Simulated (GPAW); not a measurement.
## A B chain with a Cl atom on top of one atom: converging a transmission

Aim: the cheapest settings that leave the conductance of a B chain with a Cl atom on top of one atom unchanged.

Main program and level: GPAW 26.7.0; GPAW LCAO, PAW setups; Landauer transmission from Green's functions with principal layers (ASE), zero bias.

**1. Set-up**

The cell holds 14 atoms: 13 B and 1 Cl. Its edges and angles: a = 9.000 Å, b = 9.000 Å, c = 20.150 Å, α = 90.0°, β = 90.0°, γ = 90.0°. Regions: left lead, 6 atoms (6 B); channel, 2 atoms (1 B and 1 Cl); right lead, 6 atoms (6 B). Vacuum lies along a and b. The structure is stacked along c, and the current runs across the ab planes.

**2. Base settings**

All settings start at ordinary values; they are then varied in turn, with meshes following the cell where its length changes.

run.py reads:

```python
import json
import numpy as np
from ase import Atoms
from ase.transport.calculators import TransportCalculator
from gpaw import GPAW, FermiDirac
from gpaw.lcao.tools import get_lcao_hamiltonian
from scipy.linalg import eigh

# The junction with lead layers at both ends, along the third cell vector
device = Atoms(
    ['B', 'B', 'B', 'B', 'B', 'B', 'B', 'Cl', 'B', 'B', 'B', 'B', 'B', 'B'],
    positions=[
        [4.50000, 4.50000, 0.77500],
        [4.50000, 4.50000, 2.32500],
        [4.50000, 4.50000, 3.87500],
        [4.50000, 4.50000, 5.42500],
        [4.50000, 4.50000, 6.97500],
        [4.50000, 4.50000, 8.52500],
        [4.50000, 4.50000, 10.07500],
        [6.04420, 4.50000, 10.07500],
        [4.50000, 4.50000, 11.62500],
        [4.50000, 4.50000, 13.17500],
        [4.50000, 4.50000, 14.72500],
        [4.50000, 4.50000, 16.27500],
        [4.50000, 4.50000, 17.82500],
        [4.50000, 4.50000, 19.37500]],
    cell=[[9.0, 0.0, 0.0], [0.0, 9.0, 0.0], [0.0, 0.0, 20.15]],
    pbc=True)

# One principal layer of the lead: the first 4 atoms of the device
lead = Atoms(
    ['B', 'B', 'B', 'B'],
    positions=[
        [4.50000, 4.50000, 0.77500],
        [4.50000, 4.50000, 2.32500],
        [4.50000, 4.50000, 3.87500],
        [4.50000, 4.50000, 5.42500]],
    cell=[[9.0, 0.0, 0.0], [0.0, 9.0, 0.0], [0.0, 0.0, 6.2]],
    pbc=True)

settings = dict(mode='lcao', basis='dzp', xc='LDA', h=0.2,
                occupations=FermiDirac(0.1), maxiter=250,
                mixer=dict(beta=0.1, nmaxold=8, weight=100.0),
                convergence=dict(density=0.0001))
energies = np.arange(-3, 3 + 1e-9, 0.075)
eta = 0.0001
n1, n2 = 1, 1
# k and -k transmit alike, so half of the mesh across the current serves
mesh = [(i, j) for i in range(n1) for j in range(n2) if (i, j) <= (-i % n1, -j % n2)]
weights = np.array([1 if (i, j) == (-i % n1, -j % n2) else 2 for i, j in mesh]) / (n1 * n2)

# [... helper functions left out ...]
fermi_lead = ground_state(lead, (1, 1, 18), 'lead.txt')
fermi_device = ground_state(device, (1, 1, 4), 'device.txt')
# [... loop over the mesh left out, but for ...]
        # Shift the lead onto the potential of the device's first layer
        shift = ((H[:, 0, 0] - H0[:, 0, 0]) / S0[0, 0]).real.mean()
# [...]
kT = 8.617333e-5 * 200
bias = [0.1, 0.2, 0.5, 1.0, 1.5, 2.0]
# [... integrals and printing left out ...]
```

Command:

```
$ OMP_NUM_THREADS=1 OPENBLAS_NUM_THREADS=1 python run.py
```

The log of the run:

```text
basis functions: device 182, principal layer 52
Fermi level: lead -5.0891 eV, device -4.7194 eV; lead shifted by 0.0292 eV
largest coupling past the next layer 9.53e-05 eV, largest misfit of the first layer 0.080 eV
  E-E_F (eV)   T (one spin)  [channel counts left out]
    -3.000    4.4921e-01
    -2.925    3.9187e-01
    -2.850    3.4636e-01
    -2.775    3.0972e-01
    -2.700    2.7961e-01
    -2.625    2.5436e-01
    -2.550    2.3278e-01
    -2.475    2.1301e-01
    -2.400    1.8646e-01
    -2.325    6.2473e-02
    -2.250    4.5630e-08
    -2.175    2.9958e-10
    -2.100    2.0847e-11
    -2.025    3.5280e-12
    -1.950    1.3139e-12
    -1.875    8.9420e-13
[...]
2.475    1.1054e+00
     2.550    1.1099e+00
     2.625    1.1141e+00
     2.700    1.1179e+00
     2.775    1.1215e+00
     2.850    1.1246e+00
     2.925    1.1276e+00
     3.000    1.1303e+00
conductance at 200 K: 0.70721 G0 a cell; thermopower -1.094 uV/K
current from the zero-bias T(E) at 0.1 V: 5.4762 uA
current from the zero-bias T(E) at 0.2 V: 10.934 uA
current from the zero-bias T(E) at 0.5 V: 27 uA
current from the zero-bias T(E) at 1.0 V: 51.371 uA
current from the zero-bias T(E) at 1.5 V: 71.425 uA
current from the zero-bias T(E) at 2.0 V: 89.052 uA
```

The job ended after 26 s (1 thread of Arm Neoverse V2, shared host; peak memory 0.66 GiB).

This step gave:

| Item | Value |
| --- | --- |
| conductance | 0.7072 G₀ |
| largest coupling past the next principal layer | 9.53e-5 eV |
| largest misfit of the first principal layer | 0.08036 eV |
| shift that aligns the lead | 0.02917 eV |
| basis functions of the junction | 182 |
| basis functions of a principal layer | 52 |
| transmission at the Fermi level (one spin) | 0.7081 |

One spin. The transmission, zone mean by energy, zero at the Fermi level:

```
energy (eV)  transmission, zone mean
      -3.00                    0.449
      -2.77                    0.310
      -2.55                    0.233
      -2.40                    0.186
      -2.17                  3.0e-10
      -1.95                  1.3e-12
      -1.73                        0
      -1.57                        0
      -1.35                        0
      -1.12                  1.5e-12
      -0.90                   0.0916
      -0.75                    0.163
      -0.53                    0.365
      -0.30                    0.593
      -0.07                    0.694
       0.00                    0.708
       0.07                    0.717
       0.30                    0.731
       0.53                    0.753
       0.75                    0.796
       0.90                    0.835
       1.12                    0.898
       1.35                    0.957
       1.57                     1.00
       1.73                     1.03
       1.95                     1.06
       2.17                     1.08
       2.40                     1.10
       2.55                     1.11
       2.77                     1.12
       3.00                     1.13
```

Not self-consistent under bias; the bias window is split evenly. Current through one cell, from the zero-bias transmission against bias:

```
bias (V)  current through one cell, from the zero-bias transmission (μA)
   0.100                                                            5.48
   0.200                                                            10.9
   0.500                                                            27.0
   1.000                                                            51.4
   1.500                                                            71.4
   2.000                                                            89.1
```

Couplings past the next layer reach 9.5e-5 eV, small enough to drop; the matrix elements of the cell's first layer differ from the bulk lead's by up to 0.080 eV. That layer keeps its own values in the calculation, and only beyond it is the lead taken as perfect. The Fermi levels of lead and junction count from different zeros of potential, one for each periodic cell; with both set to zero, the small remaining shift is what aligns them. By hand: G = 0.7072 × 77.48 μS = 54.8 μS, a resistance of 18.2 kΩ; at 0.1 V a linear junction would pass 5.48 μA, and the integral over the bias window gives 5.48 μA.

**3. Grid spacing: h = 0.3**

The real-space grid carries density and potential; a coarse one breaks translation symmetry along the lead and scatters electrons that should pass.

run.py, as its differences from that of step 2:

```diff
@@ -40,3 +40,3 @@
 
-settings = dict(mode='lcao', basis='dzp', xc='LDA', h=0.2,
+settings = dict(mode='lcao', basis='dzp', xc='LDA', h=0.3,
                 occupations=FermiDirac(0.1), maxiter=250,
```

The log of the run:

```text
basis functions: device 182, principal layer 52
Fermi level: lead -5.1035 eV, device -4.7298 eV; lead shifted by 0.0310 eV
largest coupling past the next layer 1.02e-04 eV, largest misfit of the first layer 0.081 eV
  E-E_F (eV)   T (one spin)  [channel counts left out]
    -3.000    4.9812e-01
    -2.925    4.3800e-01
    -2.850    3.8605e-01
    -2.775    3.4054e-01
    -2.700    3.0064e-01
    -2.625    2.6633e-01
    -2.550    2.3821e-01
    -2.475    2.1702e-01
    -2.400    2.0255e-01
    -2.325    1.7744e-01
    -2.250    2.6631e-06
    -2.175    9.2129e-10
    -2.100    4.2672e-11
    -2.025    5.5940e-12
    -1.950    1.5986e-12
    -1.875    9.1654e-13
[...]
2.475    1.1027e+00
     2.550    1.1072e+00
     2.625    1.1113e+00
     2.700    1.1152e+00
     2.775    1.1189e+00
     2.850    1.1219e+00
     2.925    1.1248e+00
     3.000    1.1275e+00
conductance at 200 K: 0.70165 G0 a cell; thermopower -1.087 uV/K
current from the zero-bias T(E) at 0.1 V: 5.4332 uA
current from the zero-bias T(E) at 0.2 V: 10.848 uA
current from the zero-bias T(E) at 0.5 V: 26.793 uA
current from the zero-bias T(E) at 1.0 V: 50.994 uA
current from the zero-bias T(E) at 1.5 V: 70.916 uA
current from the zero-bias T(E) at 2.0 V: 87.91 uA
```

Run time: 11 s. Hardware: 1 thread; peak memory 0.29 GiB.

This step gave:

* conductance: 0.7016 G₀
* largest coupling past the next principal layer: 1.02e-4 eV
* largest misfit of the first principal layer: 0.08139 eV
* shift that aligns the lead: 0.03104 eV
* transmission at the Fermi level (one spin): 0.7025

One spin. The transmission, zone mean by energy, zero at the Fermi level:

energy (eV), transmission, zone mean and a bar:
```
    -3.00       0.50 #############
    -2.77       0.34 #########
    -2.55       0.24 ######
    -2.40       0.20 #####
    -2.17       0.00 
    -1.95       0.00 
    -1.73       0.00 
    -1.57       0.00 
    -1.35       0.00 
    -1.12       0.00 
    -0.90       0.00 
    -0.75       0.16 ####
    -0.53       0.36 ##########
    -0.30       0.59 ################
    -0.07       0.69 ##################
     0.00       0.70 ###################
     0.07       0.71 ###################
     0.30       0.73 ###################
     0.53       0.75 ####################
     0.75       0.79 #####################
     0.90       0.83 ######################
     1.12       0.90 ########################
     1.35       0.95 #########################
     1.57       1.00 ###########################
     1.73       1.03 ###########################
     1.95       1.06 ############################
     2.17       1.08 #############################
     2.40       1.10 #############################
     2.55       1.11 #############################
     2.77       1.12 ##############################
     3.00       1.13 ##############################
```

Not self-consistent under bias; the bias window is split evenly. The current through one cell, from the zero-bias transmission by bias:

| bias (V) | current through one cell, from the zero-bias transmission (μA) |
| --- | --- |
| 0.100 | 5.43 |
| 0.200 | 10.8 |
| 0.500 | 26.8 |
| 1.000 | 51.0 |
| 1.500 | 70.9 |
| 2.000 | 87.9 |

The conductance, 0.702 G₀, lies 0.8 % below that of the base run.

**4. Varying the grid spacing**

run.py, as its differences from that of step 3:

```diff
@@ -40,3 +40,3 @@
 
-settings = dict(mode='lcao', basis='dzp', xc='LDA', h=0.3,
+settings = dict(mode='lcao', basis='dzp', xc='LDA', h=0.26,
                 occupations=FermiDirac(0.1), maxiter=250,
```

The log of the run:

```text
basis functions: device 182, principal layer 52
Fermi level: lead -5.0867 eV, device -4.7168 eV; lead shifted by 0.0293 eV
largest coupling past the next layer 9.43e-05 eV, largest misfit of the first layer 0.080 eV
  E-E_F (eV)   T (one spin)  [channel counts left out]
    -3.000    4.4917e-01
    -2.925    3.9019e-01
    -2.850    3.4302e-01
    -2.775    3.0501e-01
    -2.700    2.7401e-01
    -2.625    2.4846e-01
    -2.550    2.2716e-01
    -2.475    2.0829e-01
    -2.400    1.8332e-01
    -2.325    5.8113e-02
    -2.250    3.6667e-08
    -2.175    2.7483e-10
    -2.100    1.9649e-11
    -2.025    3.3865e-12
    -1.950    1.2818e-12
    -1.875    8.7952e-13
[...]
2.475    1.1053e+00
     2.550    1.1097e+00
     2.625    1.1139e+00
     2.700    1.1177e+00
     2.775    1.1216e+00
     2.850    1.1245e+00
     2.925    1.1274e+00
     3.000    1.1302e+00
conductance at 200 K: 0.70687 G0 a cell; thermopower -1.09 uV/K
current from the zero-bias T(E) at 0.1 V: 5.4735 uA
current from the zero-bias T(E) at 0.2 V: 10.929 uA
current from the zero-bias T(E) at 0.5 V: 26.988 uA
current from the zero-bias T(E) at 1.0 V: 51.351 uA
current from the zero-bias T(E) at 1.5 V: 71.399 uA
current from the zero-bias T(E) at 2.0 V: 89.06 uA
```

Elapsed: 16 s, on 1 thread; peak memory 0.4 GiB.

This step gave:

- conductance: 0.7069 G₀
- largest coupling past the next principal layer: 9.43e-5 eV
- largest misfit of the first principal layer: 0.08037 eV
- shift that aligns the lead: 0.02933 eV
- transmission at the Fermi level (one spin): 0.7078

One spin. Table of transmission, zone mean by energy, zero at the Fermi level:

energy (eV), transmission, zone mean and a bar:
```
    -3.00       0.45 ############
    -2.85       0.34 #########
    -2.70       0.27 #######
    -2.55       0.23 ######
    -2.33       0.06 ##
    -2.17       0.00 
    -2.02       0.00 
    -1.88       0.00 
    -1.73       0.00 
    -1.57       0.00 
    -1.35       0.00 
    -1.20       0.00 
    -1.05       0.00 
    -0.90       0.10 ###
    -0.75       0.16 ####
    -0.60       0.28 #######
    -0.38       0.53 ##############
    -0.23       0.64 #################
    -0.07       0.69 ##################
     0.00       0.71 ###################
     0.07       0.72 ###################
     0.23       0.73 ###################
     0.38       0.74 ####################
     0.60       0.76 ####################
     0.75       0.80 #####################
     0.90       0.83 ######################
     1.05       0.88 #######################
     1.20       0.92 ########################
     1.35       0.96 #########################
     1.57       1.00 ###########################
     1.73       1.03 ###########################
     1.88       1.05 ############################
     2.02       1.07 ############################
     2.17       1.08 #############################
     2.33       1.10 #############################
     2.55       1.11 #############################
     2.70       1.12 ##############################
     2.85       1.12 ##############################
     3.00       1.13 ##############################
```

Not self-consistent under bias; the bias window is split evenly. The current through one cell, from the zero-bias transmission by bias:

```csv
bias (V),"current through one cell, from the zero-bias transmission (μA)"
0.100,5.47
0.200,10.9
0.500,27.0
1.000,51.4
1.500,71.4
2.000,89.1
```

The conductance equals that of the base run to 0.2 %.

**5. Grid spacing: h = 0.22**

run.py, as its differences from that of step 4:

```diff
@@ -40,3 +40,3 @@
 
-settings = dict(mode='lcao', basis='dzp', xc='LDA', h=0.26,
+settings = dict(mode='lcao', basis='dzp', xc='LDA', h=0.22,
                 occupations=FermiDirac(0.1), maxiter=250,
```

The log of the run:

```text
basis functions: device 182, principal layer 52
Fermi level: lead -5.0899 eV, device -4.7192 eV; lead shifted by 0.0292 eV
largest coupling past the next layer 9.32e-05 eV, largest misfit of the first layer 0.080 eV
  E-E_F (eV)   T (one spin)  [channel counts left out]
    -3.000    4.4980e-01
    -2.925    3.9226e-01
    -2.850    3.4662e-01
[...]
2.925    1.1275e+00
     3.000    1.1302e+00
conductance at 200 K: 0.70685 G0 a cell; thermopower -1.091 uV/K
current from the zero-bias T(E) at 0.1 V: 5.4734 uA
current from the zero-bias T(E) at 0.2 V: 10.928 uA
current from the zero-bias T(E) at 0.5 V: 26.987 uA
current from the zero-bias T(E) at 1.0 V: 51.348 uA
current from the zero-bias T(E) at 1.5 V: 71.393 uA
current from the zero-bias T(E) at 2.0 V: 89.031 uA
```

The job ended after 21 s (1 thread; peak memory 0.53 GiB).

One spin. Table of transmission, zone mean by energy, zero at the Fermi level:

```
energy (eV)  transmission, zone mean
      -3.00                    0.450
      -2.77                    0.310
      -2.55                    0.233
      -2.40                    0.185
      -2.17                  2.9e-10
      -1.95                  1.3e-12
      -1.73                        0
      -1.57                        0
      -1.35                        0
      -1.12                  1.5e-12
      -0.90                   0.0964
      -0.75                    0.163
      -0.53                    0.365
      -0.30                    0.593
      -0.07                    0.693
       0.00                    0.708
       0.07                    0.717
       0.30                    0.731
       0.53                    0.752
       0.75                    0.796
       0.90                    0.835
       1.12                    0.898
       1.35                    0.956
       1.57                     1.00
       1.73                     1.03
       1.95                     1.06
       2.17                     1.08
       2.40                     1.10
       2.55                     1.11
       2.77                     1.12
       3.00                     1.13
```

The conductance equals that of the base run to 0.2 %.

**6. Varying the grid spacing**

run.py, as its differences from that of step 5:

```diff
@@ -40,3 +40,3 @@
 
-settings = dict(mode='lcao', basis='dzp', xc='LDA', h=0.22,
+settings = dict(mode='lcao', basis='dzp', xc='LDA', h=0.16,
                 occupations=FermiDirac(0.1), maxiter=250,
```

The log of the run:

```text
basis functions: device 182, principal layer 52
Fermi level: lead -5.0894 eV, device -4.7198 eV; lead shifted by 0.0293 eV
largest coupling past the next layer 9.74e-05 eV, largest misfit of the first layer 0.080 eV
  E-E_F (eV)   T (one spin)  [channel counts left out]
    -3.000    4.4995e-01
    -2.925    3.9192e-01
    -2.850    3.4594e-01
[...]
2.925    1.1278e+00
     3.000    1.1305e+00
conductance at 200 K: 0.70737 G0 a cell; thermopower -1.091 uV/K
current from the zero-bias T(E) at 0.1 V: 5.4774 uA
current from the zero-bias T(E) at 0.2 V: 10.937 uA
current from the zero-bias T(E) at 0.5 V: 27.006 uA
current from the zero-bias T(E) at 1.0 V: 51.381 uA
current from the zero-bias T(E) at 1.5 V: 71.437 uA
current from the zero-bias T(E) at 2.0 V: 89.044 uA
```

It took 48 s on 1 thread; peak memory 1.2 GiB.

The conductance equals that of the base run to 0.2 %.

**7. Varying the grid spacing**

run.py, as its differences from that of step 6:

```diff
@@ -40,3 +40,3 @@
 
-settings = dict(mode='lcao', basis='dzp', xc='LDA', h=0.16,
+settings = dict(mode='lcao', basis='dzp', xc='LDA', h=0.14,
                 occupations=FermiDirac(0.1), maxiter=250,
```

The log of the run:

```text
basis functions: device 182, principal layer 52
Fermi level: lead -5.0893 eV, device -4.7197 eV; lead shifted by 0.0292 eV
largest coupling past the next layer 9.55e-05 eV, largest misfit of the first layer 0.080 eV
  E-E_F (eV)   T (one spin)  [channel counts left out]
    -3.000    4.5016e-01
    -2.925    3.9195e-01
    -2.850    3.4566e-01
[...]
2.925    1.1277e+00
     3.000    1.1304e+00
conductance at 200 K: 0.70735 G0 a cell; thermopower -1.092 uV/K
current from the zero-bias T(E) at 0.1 V: 5.4773 uA
current from the zero-bias T(E) at 0.2 V: 10.936 uA
current from the zero-bias T(E) at 0.5 V: 27.006 uA
current from the zero-bias T(E) at 1.0 V: 51.381 uA
current from the zero-bias T(E) at 1.5 V: 71.436 uA
current from the zero-bias T(E) at 2.0 V: 89.054 uA
```

It took 71 s on 1 thread; peak memory 1.7 GiB.

One spin. The transmission, zone mean by energy, zero at the Fermi level:

| energy (eV) | transmission, zone mean |
| --- | --- |
| -3.00 | 0.450 |
| -2.77 | 0.308 |
| -2.55 | 0.231 |
| -2.40 | 0.186 |
| -2.17 | 3.0e-10 |
| -1.95 | 1.3e-12 |
| -1.73 | 0 |
| -1.57 | 0 |
| -1.35 | 0 |
| -1.12 | 1.5e-12 |
| -0.90 | 0.0884 |
| -0.75 | 0.163 |
| -0.53 | 0.365 |
| -0.30 | 0.594 |
| -0.07 | 0.694 |
| 0.00 | 0.708 |
| 0.07 | 0.717 |
| 0.30 | 0.731 |
| 0.53 | 0.753 |
| 0.75 | 0.796 |
| 0.90 | 0.835 |
| 1.12 | 0.898 |
| 1.35 | 0.957 |
| 1.57 | 1.00 |
| 1.73 | 1.03 |
| 1.95 | 1.06 |
| 2.17 | 1.08 |
| 2.40 | 1.10 |
| 2.55 | 1.11 |
| 2.77 | 1.12 |
| 3.00 | 1.13 |

The conductance equals that of the base run to 0.2 %.

**8. Convergence in the grid spacing**

The runs and the base run on one axis.

This step: convergence of the conductance (GPAW 26.7.0).

Conductance against grid spacing:

| grid spacing (Å) | conductance (G₀) |
| --- | --- |
| 0.1400 | 0.707 |
| 0.1600 | 0.707 |
| 0.2000 | 0.707 |
| 0.2200 | 0.707 |
| 0.2600 | 0.707 |
| 0.3000 | 0.702 |

(Part 1 of 4 ends here.)

[Logs are printed without paths, hosts, clocks, repeated set-up lines and the standing remarks that a program may print on its own settings, such as how far it seeks lower states.]

[Hosts, paths, dates, database ids (printed as entryN), source tags and the programs' standing remarks are cut or masked in the printed files.]
